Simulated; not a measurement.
In doubt: masses and optical values from hybrid runs of this build are listed as unsure, which bears on the screening that GW takes from such a start.

Rows from a G0W0 calculation on GeSe2/GeSe2 (1T bilayer) (G0W0 on HSE06, plane waves, PAW; PAW set soft_1; 3×3×1 mesh, 391 empty bands, screening to 52 eV, PAW set soft_1 files), in eV. Spin-orbit coupling is left out.

| row | Σx | Σc | Vxc | Z |
| --- | --- | --- | --- | --- |
| A | -17.71 | 2.07 | -16.03 | 0.73 |
| B | -17.93 | 2.10 | -16.20 | 0.73 |
| C | -10.69 | -2.98 | -13.90 | 0.75 |
| D | -10.53 | -3.16 | -13.95 | 0.75 |
| E | -11.51 | -3.23 | -14.94 | 0.76 |
| F | -11.20 | -3.59 | -15.18 | 0.74 |

Question: Which rows are filled states and which are empty ones, and how can one tell?

Filled: A and B. Empty: C, D, E and F. The sign of Σc tells: for a filled state bare exchange, which holds its interaction with itself, lies below Vxc (Σx − Vxc is -1.7 eV or lower here) and screening gives part back as a positive Σc. For an empty state Σx lies above Vxc (+3.2 eV or more) and the Coulomb hole leaves Σc negative.

Measured cost: 2.1 min on 4 threads of Intel Xeon 6975P-C (Granite Rapids), shared host (G0W0, HSE06, GeSe2, 6 atoms, k-mesh 3×3×1, cutoff 420 eV, 391 empty bands, screening cutoff 52 eV, contour deformation).

[Runs of the session that timed out or met a known fault of the program may be left out.]

[Cells called generated may have been cut or substituted from an entry of the Crystallography Open Database or the Materials Project.]

[Hosts, paths, dates, database ids (printed as entryN), source tags and the programs' standing remarks are cut or masked in the printed files.]
